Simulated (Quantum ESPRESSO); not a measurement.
# CeO2 (invented, started as CdI2): band edges, effective masses and transport, part 3 of 6

Wanted: the gap, valleys, effective masses and constant-relaxation-time transport of CeO2 (invented, started as CdI2).

Quantum ESPRESSO 7.5; DFT PBE, scalar-relativistic, plane waves, SSSP efficiency pseudopotentials.

So far, gap on the ground-state mesh (eV): step 2 (a first look on a coarse mesh) 1.22; step 3 (relaxation) 2.30. The relaxed cell has a = 3.621, c = 5.416 Å (conventional setting).

**4. Ground state**

The self-consistent density of the unstrained cell, on which its band runs build.

File scf.in:

```
&control
   calculation = 'scf'
   prefix = 'x'
   outdir = './tmp'
   pseudo_dir = './pseudo'
   tprnfor = .true.
   tstress = .true.
/
&system
   ibrav = 0
   nat = 3
   ntyp = 2
   ecutwfc = 60.0
   ecutrho = 480.0
   occupations = 'fixed'
   nbnd = 14
/
&electrons
   conv_thr = 1.0d-12
   mixing_beta = 0.7
   electron_maxstep = 100
/
ATOMIC_SPECIES
 Ce    140.1160  Ce.upf
 O      15.9990  O.upf
CELL_PARAMETERS angstrom
     3.621493131    0.000000000    0.000000000
    -1.810746566    3.136305051    0.000000000
     0.000000000    0.000000000    5.416138887
ATOMIC_POSITIONS crystal
 Ce     0.000000000   0.000000000   0.000000000
 O      0.333333333   0.666666667   0.167208150
 O      0.666666667   0.333333333   0.832791850
K_POINTS automatic
 9 9 4 0 0 0
```

Run with:

```sh
$ OMP_NUM_THREADS=1 mpirun -n 4 pw.x -nk 4 -in scf.in > scf.out
```

The log of the run:

```text
[banner, memory and clock lines left out]
Program PWSCF v.7.5

     file Ce.upf: wavefunction(s)  6S 0P 5D 0D 4F 0F renormalized
     file O.upf: wavefunction(s)  2P renormalized
     Message from routine setup:
     using ibrav=0 with symmetry is DISCOURAGED, use correct ibrav instead

     G-vector sticks info

     bravais-lattice index     =            0
     lattice parameter (alat)  =       6.8436  a.u.
     unit-cell volume          =     415.1379 (a.u.)^3
     number of atoms/cell      =            3
     number of atomic types    =            2
     number of electrons       =        24.00
     number of Kohn-Sham states=           14
     kinetic-energy cutoff     =      60.0000  Ry
     charge density cutoff     =     480.0000  Ry
     scf convergence threshold =      1.0E-12
     mixing beta               =       0.7000
     number of iterations used =            8  plain     mixing
     Exchange-correlation= SLA  PW   PBX  PBC
                           (   1   4   3   4   0   0   0)

     celldm(1)=   6.843630  celldm(2)=   0.000000  celldm(3)=   0.000000
     celldm(4)=   0.000000  celldm(5)=   0.000000  celldm(6)=   0.000000

     crystal axes: (cart. coord. in units of alat)
               a(1) = (   1.000000   0.000000   0.000000 )
               a(2) = (  -0.500000   0.866025   0.000000 )
               a(3) = (   0.000000   0.000000   1.495554 )

     reciprocal axes: (cart. coord. in units 2 pi/alat)
               b(1) = (  1.000000  0.577350 -0.000000 )
               b(2) = (  0.000000  1.154701  0.000000 )
               b(3) = (  0.000000 -0.000000  0.668648 )

     PseudoPot. # 1 for Ce read from file:
     ./pseudo/Ce.upf
     Pseudo is Projector augmented-wave + core cor, Zval = 12.0
     Shape of augmentation charge: BESSEL
     Using radial grid of 1102 points,  8 beta functions with:
                l(1) =   0
                l(2) =   0
                l(3) =   1
                l(4) =   1
                l(5) =   2
                l(6) =   2
                l(7) =   3
                l(8) =   3
     Q(r) pseudized with 0 coefficients

     PseudoPot. # 2 for O  read from file:
     ./pseudo/O.upf
     Pseudo is Projector augmented-wave + core cor, Zval =  6.0
     Shape of augmentation charge: BESSEL
     Using radial grid of 1095 points,  4 beta functions with:
                l(1) =   0
                l(2) =   0
                l(3) =   1
                l(4) =   1
     Q(r) pseudized with 0 coefficients

     atomic species   valence    mass     pseudopotential
     Ce               12.00   140.11600     Ce( 1.00)
     O                 6.00    15.99900     O ( 1.00)

     12 Sym. Ops., with inversion, found

   Cartesian axes

     site n.     atom                  positions (alat units)
         1        Ce     tau(   1) = (   0.0000000   0.0000000   0.0000000  )
         2        O      tau(   2) = (  -0.0000000   0.5773503   0.2500688  )
         3        O      tau(   3) = (   0.5000000   0.2886751   1.2454853  )

     number of k points=    43
                       cart. coord. in units 2pi/alat
        k(    1) = (   0.0000000   0.0000000   0.0000000), wk =   0.0061728
        k(    2) = (   0.0000000   0.0000000   0.1671621), wk =   0.0123457
        k(    3) = (   0.0000000   0.0000000  -0.3343242), wk =   0.0061728
        k(    4) = (   0.0000000   0.1283001   0.0000000), wk =   0.0370370
        k(    5) = (   0.0000000   0.1283001   0.1671621), wk =   0.0370370
        k(    6) = (   0.0000000   0.1283001  -0.3343242), wk =   0.0370370
        k(    7) = (   0.0000000   0.2566001   0.0000000), wk =   0.0370370
        k(    8) = (   0.0000000   0.2566001   0.1671621), wk =   0.0370370
        k(    9) = (   0.0000000   0.2566001  -0.3343242), wk =   0.0370370
        k(   10) = (   0.0000000   0.3849002   0.0000000), wk =   0.0370370
        k(   11) = (   0.0000000   0.3849002   0.1671621), wk =   0.0370370
        k(   12) = (   0.0000000   0.3849002  -0.3343242), wk =   0.0370370
        k(   13) = (   0.0000000   0.5132002   0.0000000), wk =   0.0370370
        k(   14) = (   0.0000000   0.5132002   0.1671621), wk =   0.0370370
        k(   15) = (   0.0000000   0.5132002  -0.3343242), wk =   0.0370370
        k(   16) = (   0.1111111   0.1924501   0.0000000), wk =   0.0370370
[...]
k(   36) = (   0.3333333   0.5773503  -0.3343242), wk =   0.0123457
        k(   37) = (   0.0000000   0.1283001  -0.1671621), wk =   0.0370370
        k(   38) = (   0.0000000   0.2566001  -0.1671621), wk =   0.0370370
        k(   39) = (   0.0000000   0.3849002  -0.1671621), wk =   0.0370370
        k(   40) = (   0.0000000   0.5132002  -0.1671621), wk =   0.0370370
        k(   41) = (  -0.1111111   0.3207501  -0.1671621), wk =   0.0740741
        k(   42) = (  -0.1111111   0.4490502  -0.1671621), wk =   0.0740741
        k(   43) = (  -0.2222222   0.5132002  -0.1671621), wk =   0.0740741

     Dense  grid:    73685 G-vectors     FFT dimensions: (  48,  48,  72)

     Smooth grid:    26067 G-vectors     FFT dimensions: (  36,  36,  54)

     Initial potential from superposition of free atoms

     starting charge      23.9930, renormalised to      24.0000
     Starting wfcs are   40 randomized atomic wfcs
     Checking if some PAW data can be deallocated...

     per-process dynamical memory:    64.4 Mb

     Self-consistent Calculation

     iteration #  1     ecut=    60.00 Ry     beta= 0.70
     Davidson diagonalization with overlap
     ethr =  1.00E-02,  avg # of iterations =  1.6

     total energy              =    -563.26139236 Ry
     estimated scf accuracy    <       1.96018221 Ry

     iteration #  2     ecut=    60.00 Ry     beta= 0.70
     Davidson diagonalization with overlap
     ethr =  8.17E-03,  avg # of iterations =  7.3

     total energy              =    -558.09033808 Ry
     estimated scf accuracy    <      89.97101440 Ry

     iteration #  3     ecut=    60.00 Ry     beta= 0.70
     Davidson diagonalization with overlap
     ethr =  8.17E-03,  avg # of iterations =  9.8

     total energy              =    -565.01822729 Ry
     estimated scf accuracy    <       0.81592047 Ry

     iteration #  4     ecut=    60.00 Ry     beta= 0.70
     Davidson diagonalization with overlap
     ethr =  3.40E-03,  avg # of iterations =  4.7

     total energy              =    -565.63916635 Ry
     estimated scf accuracy    <       0.06157540 Ry

     iteration #  5     ecut=    60.00 Ry     beta= 0.70
     Davidson diagonalization with overlap
     ethr =  2.57E-04,  avg # of iterations =  7.4

     total energy              =    -565.83800944 Ry
[...]
Davidson diagonalization with overlap
     ethr =  1.00E-13,  avg # of iterations =  4.9

     total energy              =    -565.78564844 Ry
     estimated scf accuracy    <          4.9E-12 Ry

     iteration # 50     ecut=    60.00 Ry     beta= 0.70
     Davidson diagonalization with overlap
     ethr =  1.00E-13,  avg # of iterations =  1.0

     End of self-consistent calculation

          k = 0.0000 0.0000 0.0000 (  3283 PWs)   bands (ev):

   -27.7508 -12.5187 -11.0517  -9.8593  -9.8593  -8.1179   1.5382   1.5382
     2.3318   3.8100   4.0728   4.0728   6.7087   6.8922

          k = 0.0000 0.0000 0.1672 (  3271 PWs)   bands (ev):

   -27.7506 -12.5284 -11.0435  -9.8591  -9.8591  -8.1189   1.5415   1.5415
     2.4726   3.6503   4.0656   4.0656   6.6914   6.8939

          k = 0.0000 0.0000-0.3343 (  3326 PWs)   bands (ev):

   -27.7505 -12.5379 -11.0354  -9.8589  -9.8589  -8.1200   1.5447   1.5447
     2.6646   3.4401   4.0583   4.0583   6.6758   6.8956

          k = 0.0000 0.1283 0.0000 (  3279 PWs)   bands (ev):

   -27.7232 -12.4455 -11.7319  -9.9133  -9.2047  -8.2919   1.6972   1.7936
     2.4142   3.7845   3.9849   4.0732   6.7271   6.9057

          k = 0.0000 0.1283 0.1672 (  3269 PWs)   bands (ev):

   -27.7231 -12.4541 -11.7279  -9.9131  -9.2011  -8.2926   1.6965   1.7839
     2.5304   3.6830   3.9734   4.0720   6.7103   6.9008

          k = 0.0000 0.1283-0.3343 (  3274 PWs)   bands (ev):

   -27.7229 -12.4638 -11.7219  -9.9129  -9.1983  -8.2939   1.7022   1.7820
     2.6788   3.4833   4.0245   4.0599   6.6954   6.8934

          k = 0.0000 0.2566 0.0000 (  3265 PWs)   bands (ev):

   -27.6522 -12.7418 -12.1344 -10.0456  -9.0130  -8.0763   2.0886   2.2896
     2.6598   3.5757   4.0613   4.0894   6.7744   6.8697

          k = 0.0000 0.2566 0.1672 (  3270 PWs)   bands (ev):

   -27.6521 -12.7371 -12.1451 -10.0453  -9.0121  -8.0716   2.0813   2.2222
     2.6900   3.7307   3.9695   4.0958   6.7598   6.8719

          k = 0.0000 0.2566-0.3343 (  3262 PWs)   bands (ev):

   -27.6519 -12.7386 -12.1472 -10.0451  -9.0124  -8.0710   2.0870   2.2608
     2.6880   3.5776   4.0816   4.1163   6.7483   6.8750

          k = 0.0000 0.3849 0.0000 (  3252 PWs)   bands (ev):

   -27.5691 -13.4636 -11.7629 -10.1889  -9.6462  -7.3867   2.2269   2.4971
     3.2788   3.6414   4.1514   4.2187   6.8286   6.8443

          k = 0.0000 0.3849 0.1672 (  3250 PWs)   bands (ev):

   -27.5690 -13.4605 -11.7718 -10.1886  -9.6462  -7.3818   2.1443   2.4817
     3.2165   3.8253   4.1658   4.2253   6.8179   6.8465

          k = 0.0000 0.3849-0.3343 (  3252 PWs)   bands (ev):

   -27.5689 -13.4597 -11.7743 -10.1882  -9.6492  -7.3820   2.1382   2.4818
     3.2074   3.7940   4.1571   4.3167   6.8118   6.8497

          k = 0.0000 0.5132 0.0000 (  3240 PWs)   bands (ev):

   -27.5136 -13.8635 -11.3233 -10.2787 -10.2509  -6.9975   2.0025   2.7257
     3.7956   3.9070   4.2283   4.2332   6.8184   6.8428

          k = 0.0000 0.5132 0.1672 (  3244 PWs)   bands (ev):

   -27.5135 -13.8614 -11.3288 -10.2783 -10.2530  -6.9953   1.9368   2.7077
     3.7977   3.9551   4.2483   4.2902   6.8206   6.8418

          k = 0.0000 0.5132-0.3343 (  3260 PWs)   bands (ev):

   -27.5134 -13.8600 -11.3302 -10.2780 -10.2582  -6.9955   1.8940   2.6970
     3.8577   3.9897   4.2529   4.2828   6.8253   6.8413

          k = 0.1111 0.1925 0.0000 (  3275 PWs)   bands (ev):

   -27.6739 -12.4112 -12.3195 -10.0549  -8.5552  -8.5484   1.9776   2.2159
     2.5358   3.7302   3.8096   4.1805   6.7594   6.8820

          k = 0.1111 0.1925 0.1672 (  3266 PWs)   bands (ev):

[...]
k = 0.1111 0.1925-0.3343 (  3258 PWs)   bands (ev):

[...]
k = 0.1111 0.3208 0.0000 (  3260 PWs)   bands (ev):

[...]
k = 0.1111 0.3208 0.1672 (  3259 PWs)   bands (ev):

[...]
k = 0.1111 0.3208-0.3343 (  3258 PWs)   bands (ev):

[...]
k = 0.1111 0.4491 0.0000 (  3252 PWs)   bands (ev):

[...]
k = 0.1111 0.4491 0.1672 (  3260 PWs)   bands (ev):

[...]
k = 0.1111 0.4491-0.3343 (  3252 PWs)   bands (ev):

[...]
k = 0.1111 0.5774 0.0000 (  3256 PWs)   bands (ev):

[...]
k = 0.1111 0.5774 0.1672 (  3249 PWs)   bands (ev):

[...]
k = 0.1111 0.5774-0.3343 (  3244 PWs)   bands (ev):

[...]
k = 0.2222 0.3849 0.0000 (  3250 PWs)   bands (ev):

[...]
k = 0.2222 0.3849 0.1672 (  3256 PWs)   bands (ev):

[...]
k = 0.2222 0.3849-0.3343 (  3256 PWs)   bands (ev):

[...]
k = 0.2222 0.5132 0.0000 (  3262 PWs)   bands (ev):

[...]
k = 0.2222 0.5132 0.1672 (  3257 PWs)   bands (ev):

[...]
k = 0.2222 0.5132-0.3343 (  3244 PWs)   bands (ev):

[...]
k = 0.3333 0.5774 0.0000 (  3252 PWs)   bands (ev):

[...]
k = 0.3333 0.5774 0.1672 (  3261 PWs)   bands (ev):

[...]
k = 0.3333 0.5774-0.3343 (  3252 PWs)   bands (ev):

   -27.4742 -13.1823 -13.1823 -10.3016  -8.1724  -8.1724   2.9389   3.4225
[...]
k = 0.0000 0.1283-0.1672 (  3269 PWs)   bands (ev):

   -27.7231 -12.4554 -11.7258  -9.9131  -9.2018  -8.2931   1.7029   1.7895
[...]
k = 0.0000 0.2566-0.1672 (  3270 PWs)   bands (ev):

   -27.6521 -12.7432 -12.1365 -10.0454  -9.0132  -8.0756   2.0943   2.3340
[...]
k = 0.0000 0.3849-0.1672 (  3250 PWs)   bands (ev):

   -27.5690 -13.4628 -11.7654 -10.1886  -9.6492  -7.3869   2.2202   2.4972
     3.2657   3.6285   4.1427   4.2960   6.8229   6.8475

          k = 0.0000 0.5132-0.1672 (  3244 PWs)   bands (ev):

   -27.5135 -13.8621 -11.3247 -10.2784 -10.2561  -6.9977   1.9562   2.7148
     3.8801   3.9301   4.2113   4.2379   6.8217   6.8440

          k =-0.1111 0.3208-0.1672 (  3259 PWs)   bands (ev):

   -27.5965 -13.1341 -12.1160 -10.2661  -8.9877  -7.8201   2.4198   2.4961
     2.8520   3.5413   4.0056   4.3132   6.8003   6.8732

          k =-0.1111 0.4491-0.1672 (  3260 PWs)   bands (ev):

   -27.5267 -13.6447 -11.9086 -10.3750  -9.4400  -7.3123   2.2295   2.7751
     3.5124   3.7705   4.1149   4.3173   6.8354   6.8730

          k =-0.2222 0.5132-0.1672 (  3257 PWs)   bands (ev):

   -27.4892 -13.5587 -12.5663 -10.3392  -8.8265  -7.6165   2.5745   3.2118
     3.4659   3.9112   3.9592   4.2064   6.8670   6.9157

     highest occupied, lowest unoccupied level (ev):     4.3769    6.6758

!    total energy              =    -565.78564844 Ry
     total all-electron energy =      -783.479433 Ry
     estimated scf accuracy    <          6.0E-13 Ry

     The total energy is the sum of the following terms:
     one-electron contribution =     -80.08606359 Ry
     hartree contribution      =      53.72421923 Ry
     xc contribution           =     -28.67730269 Ry
     ewald contribution        =     -86.94479189 Ry
     one-center paw contrib.   =    -423.80170950 Ry

     convergence has been achieved in  50 iterations

     Forces acting on atoms (cartesian axes, Ry/au):

     atom    1 type  1   force =    -0.00000000    0.00000000    0.00000000
     atom    2 type  2   force =     0.00000000   -0.00000000   -0.00003956
     atom    3 type  2   force =    -0.00000000   -0.00000000    0.00003956

     Total force =     0.000056     Total SCF correction =     0.000000

     Computing stress (Cartesian axis) and pressure

          total   stress  (Ry/bohr**3)                   (kbar)     P=       -1.21
  -0.00000931  -0.00000000  -0.00000000           -1.37       -0.00       -0.00
  -0.00000000  -0.00000931  -0.00000000           -0.00       -1.37       -0.00
   0.00000000   0.00000000  -0.00000599            0.00        0.00       -0.88

     XML data file, charge density, pseudopotentials, collected wavefunctions
```

The job ended after 77 s (4 MPI ranks of Arm Neoverse V2, shared host; peak memory 0.26 GiB).

At this level the gap is 2.30 eV on the k-mesh of the self-consistent run, which can miss the band edges.

[end of part 3 of 6]

[Launcher and loader lines and one remark on files are left out of these logs.]

[Logs are printed without paths, hosts, clocks, repeated set-up lines and the standing remarks that a program may print on its own settings, such as how far it seeks lower states.]

[Hosts, paths, dates, database ids (printed as entryN), source tags and the programs' standing remarks are cut or masked in the printed files.]
